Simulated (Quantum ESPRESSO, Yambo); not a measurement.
An input for Yambo 5.3.0 (SnO2 (1T monolayer)):

```
HF_and_locXC
gw0
dyson
cohsex
em1s
rim_cut
rim_w
RandQpts= 3000000
RandGvec= 100 RL
CUTGeo= "slab z"
RandGvecW= 9 RL
EXXRLvcs= 84 Ry
VXCRLvcs= 336 Ry
Chimod= "HARTREE"
% BndsRnXs
 1 | 131 |
%
NGsBlkXs= 10.5 Ry
% LongDrXs
 1 | 1 | 0 |
%
% GbndRnge
 1 | 131 |
%
DysSolver= "n"
ExtendOut
% QPkrange
 10 | 10 | 16 | 19 |
 1 | 1 | 16 | 19 |
%
```

```sh
OMP_NUM_THREADS=1 mpirun -n 4 yambo -F gw4.in -J gw4 -C gw4 > gw4.log
```

The stored states that it reads are on a 9×9×1 mesh. The cell holds 3 atoms: 1 Sn and 2 O. Its edges and angles: a = 3.235 Å, b = 3.235 Å, c = 14.000 Å, α = 90.0°, β = 90.0°, γ = 120.0°. Vacuum lies along c.

Estimate wall time and host memory on 4 MPI ranks of Arm Neoverse V1, shared host.

It took 8.1 min; on shared hardware allow 4.1 min to 16 min. Peak host memory was 3.1 GiB.

The screening grows as filled bands × empty bands × pairs of k points, times the square of the screening basis for the matrix.

[Paths, hosts, dates, memory and timing lines, banners, echoed tables and standing remarks are left out of the program output.]

[Logs are printed without paths, hosts, clocks, repeated set-up lines and the standing remarks that a program may print on its own settings, such as how far it seeks lower states.]

[Runs of the session that timed out or met a known fault of the program may be left out.]

[Hosts, paths, dates, database ids (printed as entryN), source tags and the programs' standing remarks are cut or masked in the printed files.]

[This study's Quantum ESPRESSO runs used version 7.5.]
